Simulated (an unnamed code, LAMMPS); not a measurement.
# Free surface of aqueous Mg2+ and triflate, 2.6 mol of salt per kg of water, from a frame at 280 K (80 atoms): geometry optimisation, part 4 of 4

Wanted: the relaxed structure of free surface of aqueous Mg2+ and triflate, 2.6 mol of salt per kg of water, from a frame at 280 K (80 atoms) and its electronic structure.

unnamed code; Kohn-Sham DFT, r2SCAN+D4, PAW (set soft_2), plane waves.

The cell: 27 O, 2 S, 2 C, 6 F, 42 H and 1 Mg. The network of contacts between molecules at the start is that of the classical potential that made the cell. The Brillouin zone is sampled at Γ only, in a cell whose shortest periodic width is 10 Å.

So far. Step 4 (Relaxation): The relaxation changed the energy by -55.8 meV/atom, and atoms moved by 0.69 Å r.m.s., 1.5 Å at most.

## 6. Single point at the relaxed geometry (continued)

Valence density in the ca plane at fractional y = 0.468, with atoms of O and S and F and H within 0.2 Å of it. It is the smooth field of the valence electrons, not physical close to the nuclei.

Ten steps, logarithmic in the rise over the least value, from '0' (0.00 × 1e0 e/Å³) to '9' (8.99 × 1e0 e/Å³), each cell a mean:
```
00000000000000000000000110000012334578863100
00000000000000000000000000000012344566642000
00000000000000000000000000000001245554320000
00000000000000000000000000000001356643100000
00000000000000000000000000000002578852100000
00000000000000000000000000000002589852000000
00000000000000000000012210000001367641000000
00000000000000000001245531000000133310000000
00000000000001111001478853100000001000000000
00000000000013553112479863100000000000000000
00000000000037996222467642100000001110000000
00000000000137996334556532000000123432000000
00000000000025775445544542100000247763100000
00000000000012333345545654200000268985200000
00000000000000122233445665310001258875310000
00000000000000133211234554210001235554211100
00000000000000133210012332100112322222122210
00000000000000112100000111001234321001123320
00000000000000000000000000001345320000123210
00000000000000000000001110001355410000122210
00000000000000000000012332001355310001111100
00000000000000000000013553100133210123321000
00000000000000000000013543100011111356642000
00000000000000000000002222100012223479863100
```
Columns run along c (16.0 Å, from fractional 0.00 to 0.75 of the cell), rows up along a (9.6 Å). Atoms in or near the plane, at fractional coordinates: O at (0.58, 0.77), O at (0.64, 0.99), O at (0.38, 0.61), S at (0.37, 0.46), F at (0.25, 0.52), H at (0.52, 0.13), O at (0.60, 0.42), H at (0.40, 0.08).

Mean Löwdin charges: C +0.72, F -0.23, H +0.40, Mg +1.64, O -0.74, S +2.36 e (they miss 1.2 % of the electrons, so they add up to more than the cell's charge). The potential slopes across the vacuum by 0.018 eV/Å: the slab bears a dipole, and with periodic images along the normal there is no flat vacuum level to read.

The surroundings of Mg80, the only Mg atom, nearest first, numbered as they follow in the input and with coordinates relative to it.

```
atom      x      y      z  distance (Å)  bonds  Löwdin charge (e)
Mg80   0.00   0.00   0.00          0.00      6               1.64
 O32  -0.23  -1.22   1.61          2.03      3              -0.80
 O47   1.60   0.87   0.93          2.05      3              -0.80
 O23   0.15   1.23  -1.64          2.05      3              -0.80
 O65  -1.51  -1.06  -0.90          2.06      3              -0.81
 O11   1.42  -1.35  -0.79          2.11      2              -0.84
 O50  -1.37   1.39   0.86          2.13      3              -0.78
 H66  -1.88  -0.70  -1.72          2.64      1               0.41
```

The column of bonds counts only the pairs H-O within 1.21 Å, O-S within 1.88 Å, O-Mg within 2.52 Å, F-C within 1.62 Å, C-S within 2.21 Å; other neighbours, such as metal atoms beside each other in a compound, aren't counted, and periodic images can show an atom twice.

## 7. Other settings

Changed here: basis.ecutwfc = "250 eV", scf.lower_state_search = "light", scf.occupations.method = "gaussian" and scf.occupations.width = 0.001.

Contents of input.yaml:

```yaml
crystal:
  lattice:
    - [9.57386, 0.0, 0.0]
    - [0.0, 9.57386, 0.0]
    - [0.0, 0.0, 21.24624]
  atoms:
    [... the 80 atom lines of step 3 ...]
kpoints:
  mp_grid: { grid: [1, 1, 1] }
hamiltonian:
  xc: r2scan
  dispersion: d4
scf:
  occupations: { method: gaussian, width: 0.001 }
  lower_state_search: light
output:
  forces: true
  populations: true
  dos:
    method: { smearing: { sigma: 0.15 } }
    de: 0.1
    projected: { site_lists: { C: [C], F: [F], H: [H], Mg: [Mg], O: [O] } }
  eigenvalues: true
basis:
  ecutwfc: "250 eV"
```

Started as:

```bash
$ dft run input.yaml --threads 4 --pin off --max-ram 8192MiB --backend cpu --events-out ev --progress --plain --runs-dir out
```

Output:

```text
Warning: basis.ecutwfc = 250 eV is below the records' recommended 500 eV, and the density's cutoff is lower with it unless basis.ecutrho_ratio is high enough to keep the records' density cutoff: compare with a run at a higher cutoff
[...]
Crystal: 80 atoms, lattice volume = 1947.405 Å³
Basis set: ecut = 250 eV, 17511 PW (Γ), exchange–correlation on 200×200×480 points (64 copies of the dense FFT grid, shifted against one another)
Bands: 218, of which v1, the nominal top of the filled ones, is band 138 counted from 1 (137 counted from 0)
Symmetry: 1 space group operations
[...]
k-points: 1
[...]
SCF iter   1: F=—  HF=-25055.327408 eV  |F-HF|=—  |Δ(HF+E_count)|=         —  Δρ=3.29e-2  dr2=5.32e0  dr2_τ=4.43e0  ethr=1.77e-3  ⟨swp⟩=7.0  Hψ=1014  notcnv=0  defer=39
[...]
SCF iter   9: F=-25054.645370 eV  HF=-25054.645370 eV  |F-HF|=2.12e-8  |Δ(HF+E_count)|=   2.97e-7  Δρ=2.25e-6  dr2=7.56e-8  dr2_τ=1.46e-8  ethr=3.62e-11  ⟨swp⟩=20.0  Hψ=1634  notcnv=0
SCF 1 converged in 9 iterations: F = -25054.645370 eV  dr2 = 7.56e-8
[...]
SCF converged after 9 iterations
Free energy (F): -25054.645370 eV
[...]
Internal energy: -25054.645370 eV  (E = F + TS)
E sigma→0 (E₀):  -25054.645370 eV
Fermi energy:    -2.122139 eV
[...]
--- Forces (eV/Å), atoms counted from 1 ---
  atom   1  O      0.05730948    -0.51088876     1.21592171
  atom   2  S     -1.66360140     1.01258945    -0.05901337
  atom   3  O      0.13543166    -0.56086220     1.32493106
  atom   4  O      0.85248972    -1.70701488    -1.30049069
  atom   5  C     -0.03397059     0.04824164     1.07387138
  atom   6  F      0.42847481     0.18363455    -0.33275127
  atom   7  F      0.17828455     0.82306455    -0.43692031
  atom   8  F      0.06237411     0.11603297    -0.70962384
  atom   9  O     -0.41417055     0.19275532    -1.40733493
  atom  10  S      0.52857930    -0.80553365     2.19078392
  atom  11  O     -0.23917458     1.07244035    -0.86990605
  atom  12  O      1.73564300     0.48063709    -1.03198299
  atom  13  C      0.67484427     0.18488947    -1.90427540
  atom  14  F     -1.55377592     0.45299824     0.70726124
[...]
atom  79  H     -1.23047841    -1.50018202    -0.61056721
  atom  80  Mg    -0.07167754    -0.11106209     0.74438198
  max |Σ_I F_I| component: 7.49e-5 eV/Å
--- Band table (eV) ---
[...]
--- Löwdin populations: 80 sites ---
  site symbol       q [e]
     0      O      6.7785
     1      S      3.6345
     2      O      6.7671
[...]
79     Mg      8.3446
  spilling = 0.011437 (of n_electrons = 276.000000)
```

Run time: 8.6 s. Hardware: 4 threads of AMD EPYC 9R45, shared host; peak memory 1.9 GiB.

The program notes that the cutoff lies under the one recommended for these potentials.

Forces differ from those of the single point at the start by 177 meV/Å r.m.s., 21 % of their size; the energy by +872 meV/atom and the gap by -0.15 eV. It took 0.47 times the reference's time (shared host, so rough).

## 8. Summary of results

```json
{
 "energy change in the relaxation": "-55.77 meV/atom",
 "r.m.s. displacement": "0.691 Å",
 "largest displacement": "1.513 Å",
 "free energy per atom": "-314.1106 eV/atom",
 "r.m.s. force component": "0.00497 eV/Å",
 "gap (highest filled to lowest empty level)": "6.264 eV",
 "wall time of the 4 DFT runs": "7.6 min"
}
```

What this shows: Relaxation lowers the energy by 55.8 meV/atom and moves atoms by 0.69 Å r.m.s.; the r.m.s. force component goes from 0.84 to 0.0050 eV/Å, and the gap from 5.56 to 6.26 eV. By the final cutoffs no bond was broken or made. First to last step the energy falls by 4.462 eV; the largest move, 1.51 Å, is that of H64, with 1 other atom within 2 % of it. The O-Mg bonds go from 2.038 Å (spread 0.044) to 2.072 Å (spread 0.037). Counting bonds as in the table, all C atoms have 4, all F atoms have 1, all H atoms have 1 and all Mg atoms have 6 bonded neighbours. The 21 water molecules hold 2.67 hydrogen bonds each to other water on average, with a mean O–O distance of 2.74 Å. The highest filled and lowest empty levels differ by 6.26 eV (at Γ alone); a semilocal functional tends to put such gaps too low.

What to keep in mind: The network of contacts between molecules at the start is that of the classical potential that made the cell; in DFT atoms moved by 0.69 Å r.m.s. The slab bears a dipole and has periodic images along its normal, so a spurious field crosses the vacuum.

[Logs are printed without paths, hosts, clocks, repeated set-up lines and the standing remarks that a program may print on its own settings, such as how far it seeks lower states.]

[Hosts, paths, dates, database ids (printed as entryN), source tags and the programs' standing remarks are cut or masked in the printed files.]
